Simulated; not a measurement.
# Simulated STM of W(100)-p(2x2)-Li, hollow site

Aim: Tersoff-Hamann images and vacuum spectra of W(100)-p(2x2)-Li, hollow site.

Program: an electronic-structure code. Level of theory: plane-wave DFT, PBE-D3(BJ), built-in PAW, in the first sound run; inputs show where later runs differ. Results are calculated unless marked as measured.

Report form: the programs' logs are mostly left out.

### 1. Set-up

The cell holds 21 atoms: 20 W and 1 Li. Cell: a = 6.320 Å, b = 6.320 Å, c = 25.257 Å, α = 90.0°, β = 90.0°, γ = 90.0°. Vacuum lies along c.

### 2. Relaxation

The structure is relaxed first, because levels and dipoles at a surface follow the positions of the outer atoms.

input.yaml

```yaml
crystal:
  lattice:
    - [6.32, 0.0, 0.0]
    - [0.0, 6.32, 0.0]
    - [0.0, 0.0, 25.2574209661]
  atoms:
    - { symbol: W, position: [0.0, 0.0, 0.3365347559] }
    - { symbol: W, position: [0.0, 0.5, 0.3365347559] }
    - { symbol: W, position: [0.5, 0.0, 0.3365347559] }
    - { symbol: W, position: [0.5, 0.5, 0.3365347559] }
    - { symbol: W, position: [0.25, 0.25, 0.3990906282] }
    - { symbol: W, position: [0.25, 0.75, 0.3990906282] }
    - { symbol: W, position: [0.75, 0.25, 0.3990906282] }
    - { symbol: W, position: [0.75, 0.75, 0.3990906282] }
    - { symbol: W, position: [0.0, 0.0, 0.4616465005] }
    - { symbol: W, position: [0.0, 0.5, 0.4616465005] }
    - { symbol: W, position: [0.5, 0.0, 0.4616465005] }
    - { symbol: W, position: [0.5, 0.5, 0.4616465005] }
    - { symbol: W, position: [0.25, 0.25, 0.5242023728] }
    - { symbol: W, position: [0.25, 0.75, 0.5242023728] }
    - { symbol: W, position: [0.75, 0.25, 0.5242023728] }
    - { symbol: W, position: [0.75, 0.75, 0.5242023728] }
    - { symbol: W, position: [0.0, 0.0, 0.586758245] }
    - { symbol: W, position: [0.0, 0.5, 0.586758245] }
    - { symbol: W, position: [0.5, 0.0, 0.586758245] }
    - { symbol: W, position: [0.5, 0.5, 0.586758245] }
    - { symbol: Li, position: [0.25, 0.25, 0.6634652441] }
kpoints:
  mp_grid: { grid: [5, 5, 1] }
hamiltonian:
  xc: pbe
  dispersion: d3bj
scf:
  occupations: { method: fermi_dirac, width: 0.1 }
  convergence: { dr2_threshold: 1.0e-08 }
efield:
  axis: 3
  dipole_correction: true
  ramp_position: 0.97
  ramp_width: 0.06
relax:
  f_tol: 0.015
  max_steps: 90
  constraints: [{ sites: [0, 1, 2, 3, 4, 5, 6, 7] }]
output:
  write_potential: true
  write_density: true
  volumetric_format: npy
```

Started as:

```bash
dft run input.yaml --threads 4 --pin off --max-ram 12288MiB --backend cpu --events-out ev --progress --plain --runs-dir out
```

Wall time 6.6 min (4 threads of Intel Xeon Platinum 8259CL at 2.50GHz (Skylake/Cascade Lake), shared host); peak memory 3.5 GiB.

Relaxation path:

```tsv
step	energy less that of the first step (eV)	largest force component (eV/Å)
1	0.0000	1.4316
2	0.2919	2.2053
3	-0.4539	0.3131
4	-0.5135	0.2535
5	-0.5907	0.2609
6	-0.6048	0.3868
7	-0.6366	0.1387
8	-0.6399	0.0824
9	-0.6410	0.0060
```

Relaxation step 2 was tried and not accepted.

Forces are held to the 8 operations that the run works with; a distortion that breaks them can't arise in this run.

The atoms that moved most (Å):

```tsv
atom	dx	dy	dz	length
Li21	0.000	0.000	-0.391	0.391
W20	0.134	0.134	-0.097	0.212
W18	-0.134	0.134	-0.097	0.212
W19	0.134	-0.134	-0.097	0.212
W17	-0.134	-0.134	-0.097	0.212
W13	0.000	0.000	0.132	0.132
W16	0.000	0.000	-0.081	0.081
W9	0.018	0.018	-0.008	0.027
```

This step gave:

| Item | Value |
| --- | --- |
| energy at zero smearing | -207891.0433 eV |
| work function, upper face | 3.630 eV |
| work function, lower face | 4.241 eV |
| dipole along the normal | 0.1348 e·Å |
| step between the vacuum levels | -0.6105 eV |

The relaxation took 9 steps and lowered the energy by 0.64 eV; the largest force on the free atoms ends at 0.0060 eV/Å.

The work function of the upper face is 3.63 eV.

### 3. Band densities for the images

This step: plane-wave DFT, PBE-D3(BJ), built-in PAW; Tersoff-Hamann images.

In the Tersoff-Hamann model the current follows the density of the states between the Fermi level and the bias, at the tip's place. That density is a faint tail, so the mesh is dense, empty bands are added and converged tightly, and narrow windows give the spectrum.

input.yaml

```yaml
crystal:
  lattice:
    - [6.32, 0.0, 0.0]
    - [0.0, 6.32, 0.0]
    - [0.0, 0.0, 25.2574209661]
  atoms:
    - { symbol: W, position: [0.0, 0.0, 0.3365347559] }
    - { symbol: W, position: [0.0, 0.5, 0.3365347559] }
    - { symbol: W, position: [0.5, 0.0, 0.3365347559] }
    - { symbol: W, position: [0.5, 0.5, 0.3365347559] }
    - { symbol: W, position: [0.25, 0.25, 0.3990906282] }
    - { symbol: W, position: [0.25, 0.75, 0.3990906282] }
    - { symbol: W, position: [0.75, 0.25, 0.3990906282] }
    - { symbol: W, position: [0.75, 0.75, 0.3990906282] }
    - { symbol: W, position: [0.0029070823, 0.0029070823, 0.4613482606] }
    - { symbol: W, position: [0.0029070823, 0.4970929177, 0.4613482606] }
    - { symbol: W, position: [0.4970929177, 0.0029070823, 0.4613482606] }
    - { symbol: W, position: [0.4970929177, 0.4970929177, 0.4613482606] }
    - { symbol: W, position: [0.25, 0.25, 0.5294172183] }
    - { symbol: W, position: [0.25, 0.75, 0.5250689059] }
    - { symbol: W, position: [0.75, 0.25, 0.5250689059] }
    - { symbol: W, position: [0.75, 0.75, 0.5209757335] }
    - { symbol: W, position: [-0.021154669, -0.021154669, 0.5829209859] }
    - { symbol: W, position: [-0.021154669, 0.521154669, 0.5829209859] }
    - { symbol: W, position: [0.521154669, -0.021154669, 0.5829209859] }
    - { symbol: W, position: [0.521154669, 0.521154669, 0.5829209859] }
    - { symbol: Li, position: [0.25, 0.25, 0.6479874654] }
kpoints:
  mp_grid: { grid: [10, 10, 1] }
hamiltonian:
  xc: pbe
  dispersion: d3bj
scf:
  occupations: { method: fermi_dirac, width: 0.05 }
  convergence: { dr2_threshold: 1.0e-09 }
  n_extra_bands: 39
efield:
  axis: 3
  dipole_correction: true
  ramp_position: 0.97
  ramp_width: 0.06
output:
  band_densities:
    - { e_range: [-0.2, 0] }
    - { e_range: [-0.7, 0] }
    - { e_range: [-1.5, 0] }
    - { e_range: [0, 0.2] }
    - { e_range: [0, 0.7] }
    - { e_range: [0, 1.5] }
    - { e_range: [-2.0, -1.8] }
    - { e_range: [-1.8, -1.6] }
    - { e_range: [-1.6, -1.4] }
    - { e_range: [-1.4, -1.2] }
    - { e_range: [-1.2, -1.0] }
    - { e_range: [-1.0, -0.8] }
    - { e_range: [-0.8, -0.6] }
    - { e_range: [-0.6, -0.4] }
    - { e_range: [-0.4, -0.2] }
    - { e_range: [0.2, 0.4] }
    - { e_range: [0.4, 0.6] }
    - { e_range: [0.6, 0.8] }
    - { e_range: [0.8, 1.0] }
    - { e_range: [1.0, 1.2] }
    - { e_range: [1.2, 1.4] }
    - { e_range: [1.4, 1.6] }
    - { e_range: [1.6, 1.8] }
    - { e_range: [1.8, 2.0] }
  band_residual_tolerance: 0.0001
  dos: { projected: true, e_range: [-5, 4] }
  write_potential: true
  write_density: true
  volumetric_format: npy
```

The job ended after 6.5 min (4 threads; peak memory 5.8 GiB; 25 min of CPU time).

Numbers from this step:

```yaml
energy_at_zero_smearing: -207891.0325 eV
work_function_lower_face: 4.234 eV
dipole_along_the_normal: 0.1332 e·Å
decay_constant_at_minus_0p2_v: 1.033 Å⁻¹
decay_constant_at_minus_0p7_v: 1.043 Å⁻¹
decay_constant_at_minus_1p5_v: 1.053 Å⁻¹
decay_constant_at_plus_0p2_v: 0.9974 Å⁻¹
decay_constant_at_plus_0p7_v: 1.002 Å⁻¹
decay_constant_at_plus_1p5_v: 0.9126 Å⁻¹
step_between_the_vacuum_levels: -0.6033 eV
```

Tip height over the top atom over a1 and a2. Constant current at the density 3.100e-06 e/Å^3, sample bias +0.2 V.

Ten even steps from '0' (3.946 Å) to '9' (4.042 Å):
```
66555555556666666666666
65544333455667777777776
65432222345667888888776
64321111234567899998876
54310000124567899999876
54210000124567899999876
54310000124567899999876
64321101234567899999876
65432222335667888888876
65543333445667777777776
66555444556666666666666
66665555666666655555666
66666666666665544444556
66677667766654332223455
56677777776654321112345
56677777776543210001235
56677777766543200001235
56677777766543210001235
56677777776553210001245
56677777776654321112345
66666666666655433233455
66666666666665544444556
66655555566666665556666
```
Columns: a1 from 0 to 0.978; rows upwards: a2 from 0 to 0.978.

Tip height over the top atom over a1 and a2. Constant current at the density 1.144e-05 e/Å^3, sample bias +0.7 V.

Ten even steps from '_' (3.83 Å) to '@' (4.13 Å):
```
******++++++++++++******++++++++++++++++++++**
++++++============++++++++******************++
++====----::::----====++++******************++
++==--::........::--====++******######******++
==--::....______..::--==++****##########****++
==--::..________..::--==++****##########****++
==--::..________..::--==++****##########****++
++==--::........::--====++****########******++
++====--::::::::----==++++******************++
++++======----======++++++******************++
++++++++++++++++++++++++++++++++++++++++++++++
************************++++++==========++++**
****################****++++====------====++**
**####%%%%%%%%%%%%####**++==----::::::--==++**
**##%%%%@@@@@@@@%%%%##**++==--::......::--==++
**##%%@@@@@@@@@@@@%%##**++==::..______..--==++
**##%%@@@@@@@@@@@@%%##**++--::..______..::==++
**##%%@@@@@@@@@@@@%%##**++--::..______..::==++
**##%%@@@@@@@@@@@@%%##**++==::..____....--==++
**##%%%%@@@@@@@@%%%%##**++==--::......::--==++
**####%%%%%%%%%%%%####**++====--::::::--==++**
****################****++++====------====++**
************************++++++++======++++++**
```
Columns: a1 from 0 to 0.978; rows upwards: a2 from 0 to 0.978.

Tip height over the top atom over a1 and a2. Constant current at the density 2.048e-04 e/Å^3, sample bias -0.7 V.

Ten even steps from '0' (2.23 Å) to '9' (2.62 Å):
```
67889999887655433233456
56788888876654322222345
45677888766543211111234
45667777665432110001123
34566776654321100000123
34566666654321100000122
34566776654321100000123
45567777665432100001123
45677887765432211111234
56778888876543221112345
67889999887654332223455
78899999988765443334566
88999999998876554445667
89999999999887665556678
99999999999988766666788
99999999999998776667889
99999999999998877677889
99999999999998877677889
99999999999998776667789
99999999999987766666788
89999999999887655556678
78999999998876554445567
77899999988765443334456
```
Columns: a1 from 0 to 0.978; rows upwards: a2 from 0 to 0.978.

Tip height over the top atom over a1 and a2. Constant current at the density 9.591e-06 e/Å^3, sample bias -0.7 V.

Values in Å, 12 rows by 16 columns, each cell a mean:
```
3.99 4.01 4.03 4.05 4.05 4.04 4.03 4.00 3.98 3.95 3.93 3.91 3.91 3.92 3.95 3.97
3.96 3.99 4.02 4.03 4.03 4.03 4.01 3.98 3.95 3.91 3.89 3.87 3.87 3.88 3.91 3.94
3.95 3.98 4.01 4.02 4.02 4.01 3.99 3.96 3.93 3.89 3.87 3.85 3.85 3.86 3.89 3.92
3.95 3.98 4.01 4.02 4.03 4.02 4.00 3.96 3.93 3.89 3.87 3.85 3.85 3.86 3.89 3.92
3.97 3.99 4.02 4.03 4.04 4.03 4.01 3.98 3.95 3.92 3.89 3.88 3.88 3.89 3.91 3.94
4.00 4.02 4.04 4.05 4.05 4.04 4.03 4.01 3.98 3.95 3.93 3.92 3.92 3.93 3.95 3.98
4.02 4.04 4.05 4.06 4.06 4.05 4.05 4.03 4.02 3.99 3.98 3.97 3.97 3.97 3.99 4.01
4.05 4.05 4.06 4.06 4.06 4.06 4.06 4.05 4.04 4.02 4.01 4.00 4.00 4.01 4.02 4.04
4.05 4.06 4.06 4.06 4.06 4.06 4.06 4.06 4.05 4.04 4.03 4.02 4.02 4.03 4.04 4.05
4.05 4.06 4.06 4.06 4.06 4.06 4.06 4.06 4.05 4.04 4.03 4.02 4.02 4.02 4.04 4.05
4.04 4.05 4.06 4.06 4.06 4.06 4.05 4.04 4.03 4.01 4.00 3.99 3.99 4.00 4.01 4.03
4.01 4.03 4.05 4.05 4.06 4.05 4.04 4.02 4.00 3.98 3.96 3.95 3.95 3.96 3.98 4.00
```
Columns: a1 from 0 to 0.978; rows upwards: a2 from 0 to 0.978.

Density over a1 and a2. Constant height 4 Å over the top atom, sample bias -0.7 V.

Ten even steps from '0' (0.71 × 1e-5 e/Å³) to '9' (1.09 × 1e-5 e/Å³):
```
67889999887654433333445
56788998876543322222344
45678888766432211111234
45677887765432100001123
34567777765321100000123
34567777664321100000123
34567777665321100000123
35677887765432100000123
45678888765432211111234
56788898876543221112234
67789999887654332223345
67899999987765443334456
78999999998776555455667
89999999999887666666678
99999999999988776677788
99999999999998877777889
99999999999999887778899
99999999999998887778899
99999999999998877777889
89999999999988776667788
88999999999877665556678
78899999998776554445567
67889999987665433334456
```
Columns: a1 from 0 to 0.978; rows upwards: a2 from 0 to 0.978.

The local density of states 4 A over the top atom by energy, zero at the Fermi level; values in e/(Å³ eV):

```tsv
energy (eV)	mean over the cell	over Li (atom 21)	over W (atom 17)
-1.90	5.3e-7	9.2e-7	5.3e-7
-1.70	1.6e-6	2.6e-6	1.5e-6
-1.50	9.3e-7	1.2e-6	9.5e-7
-1.30	1.4e-6	2.5e-6	1.4e-6
-1.10	1.1e-6	1.6e-6	1.0e-6
-0.90	1.1e-5	1.3e-5	1.1e-5
-0.70	1.8e-5	2.8e-5	1.8e-5
-0.50	9.7e-6	1.3e-5	9.7e-6
-0.30	1.6e-5	1.8e-5	1.6e-5
-0.10	1.7e-5	1.3e-5	1.7e-5
0.10	1.6e-5	1.6e-5	1.6e-5
0.30	2.3e-5	3.7e-5	2.4e-5
0.50	8.3e-6	1.2e-5	8.7e-6
0.70	1.6e-5	1.8e-5	1.7e-5
0.90	2.4e-5	3.7e-5	2.4e-5
1.10	5.8e-5	1.2e-4	6.0e-5
1.30	8.8e-5	2.0e-4	9.0e-5
1.50	6.9e-5	1.7e-4	7.1e-5
1.70	2.5e-5	4.8e-5	2.8e-5
1.90	4.9e-5	9.7e-5	5.0e-5
```

States from 0 to 0.7 eV. Table of planar mean of the window's density by height over the top atom:

```tsv
height over the top atom (Å)	planar mean of the window's density (e/Å³)
1.50	0.00135
1.75	8.6e-4
2.00	5.5e-4
2.25	3.4e-4
2.50	2.1e-4
2.75	1.3e-4
3.00	8.3e-5
3.25	5.1e-5
3.50	3.1e-5
3.75	1.9e-5
4.00	1.1e-5
4.25	6.9e-6
4.50	4.2e-6
4.75	2.5e-6
5.00	1.5e-6
5.25	9.0e-7
5.50	5.4e-7
5.75	3.2e-7
6.00	1.9e-7
6.25	1.1e-7
6.50	6.8e-8
6.75	4.0e-8
7.00	2.4e-8
```

Projected DOS per atom over height of the atomic layer and energy from the Fermi level. Layers: W4 W4 W4 W4 W4 Li from below.

Ten even steps from '0' (0.02 states/eV) to '9' (2.17 states/eV), each cell a mean:
```
246430
245440
544540
855451
734351
523150
512150
912150
912250
731391
421260
533340
545460
545450
766560
564640
376840
132320
353430
675650
123330
134320
```
Columns: height of the atomic layer (Å) from 8.5 to 16.4 (not evenly spaced); rows upwards: energy from the Fermi level (eV) from -4.97 to 2.73.

Band density in the ca plane at fractional y = 0.250, with atoms of W and Li within 0.2 Å of it.

Ten steps, logarithmic in the rise over the least value, from '0' (0.00 × 1e-2 Å⁻³) to '9' (1.87 × 1e-2 Å⁻³), each cell a mean:
```
99987666566766666666678876543210000000000000
89988877766776788877777776543210000000000000
77778888987777899977677766543210000000000000
66667798987776798976666665543210000000000000
66667798987776798976666665543210000000000000
77778888987777899977677766543210000000000000
89988877766776788777777776543210000000000000
99987666566766666666678876543210000000000000
99987655567766566666778877643210000000000000
89987766667776677777778877643210000000000000
88888888876777899987777776543210000000000000
77777789986777899997666666432110000000000000
66676698976678999997554465222110000000000000
77777789986777899997666666432110000000000000
88888888876777899987777776543210000000000000
89987766667776677777778877643210000000000000
99987655567766566666778877643210000000000000
```
Columns run along c (16.0 Å, from fractional 0.30 to 0.93 of the cell), rows up along a (6.3 Å). Atoms in or near the plane, at fractional coordinates: W at (0.40, 0.25), W at (0.40, 0.75), W at (0.53, 0.25), W at (0.53, 0.75), Li at (0.65, 0.25).

Band density in the ca plane at fractional y = 0.250, with atoms of W and Li within 0.2 Å of it.

Ten steps, logarithmic in the rise over the least value, from '0' (0.00 × 1e-2 Å⁻³) to '9' (9.14 × 1e-2 Å⁻³), each cell a mean:
```
78887654555666655556677766532110000000000000
77777776776666777776666665432110000000000000
66667888986667898987666655432100000000000000
55566788986666898976666554432100000000000000
55566788986666898976666554432100000000000000
66667888986667898987666655432100000000000000
77777776766666777776666665432110000000000000
78887654555666555556677766532110000000000000
88887544455665555556677776543210000000000000
78887665566666666677777776543210000000000000
67777887876666898887766666542110000000000000
56667798986667899997665565332110000000000000
55566688986666799986654465222110000000000000
66667798986667899997665565432110000000000000
67777887876666788887767766542110000000000000
78887665566666666677777776543210000000000000
88887544455665555556677776543210000000000000
```
Columns run along c (16.0 Å, from fractional 0.30 to 0.93 of the cell), rows up along a (6.3 Å). Atoms in or near the plane, at fractional coordinates: W at (0.40, 0.25), W at (0.40, 0.75), W at (0.53, 0.25), W at (0.53, 0.75), Li at (0.65, 0.25).

Band density in the ca plane at fractional y = 0.250, with atoms of W and Li within 0.2 Å of it.

Ten steps, logarithmic in the rise over the least value, from '0' (0.00 Å⁻³) to '9' (0.18 Å⁻³), each cell a mean:
```
77777655566666665566666665432100000000000000
67777776776667776777666654432100000000000000
56677898987667898987666554322100000000000000
55667798986666898987665554321100000000000000
55667798986666898987665554321100000000000000
56677898987667898987666554322100000000000000
67777776776667776777666655432100000000000000
77777655566666665566666665432100000000000000
77876654566666655566667765432100000000000000
67777665666666666677777765432110000000000000
66777887887667898887766665432100000000000000
56677898997667899997766555322100000000000000
55667798986666799987665466222100000000000000
56677898997667899997766555332100000000000000
66777887887667888887766665432100000000000000
67777665666666666677777765432110000000000000
77876554566666655566667765432100000000000000
```
Columns run along c (16.0 Å, from fractional 0.30 to 0.93 of the cell), rows up along a (6.3 Å). Atoms in or near the plane, at fractional coordinates: W at (0.40, 0.25), W at (0.40, 0.75), W at (0.53, 0.25), W at (0.53, 0.75), Li at (0.65, 0.25).

By hand: a state at energy E under a flat barrier decays with κ = 0.512 √(barrier in eV) Å⁻¹. For the window at +0.2 V the mean barrier is 3.63 − (+0.10) = 3.53 eV, so κ = 0.96 Å⁻¹ for states at the zone centre; the fit gives 1.00 Å⁻¹. It is larger, as for states with momentum along the surface, which decay faster.

Over the biases and setpoints the corrugation runs from 0.097 to 0.94 Å.

(Continued in part 2 of 2.)

[Logs are printed without paths, hosts, clocks, repeated set-up lines and the standing remarks that a program may print on its own settings, such as how far it seeks lower states.]

[Hosts, paths, dates, database ids (printed as entryN), source tags and the programs' standing remarks are cut or masked in the printed files.]
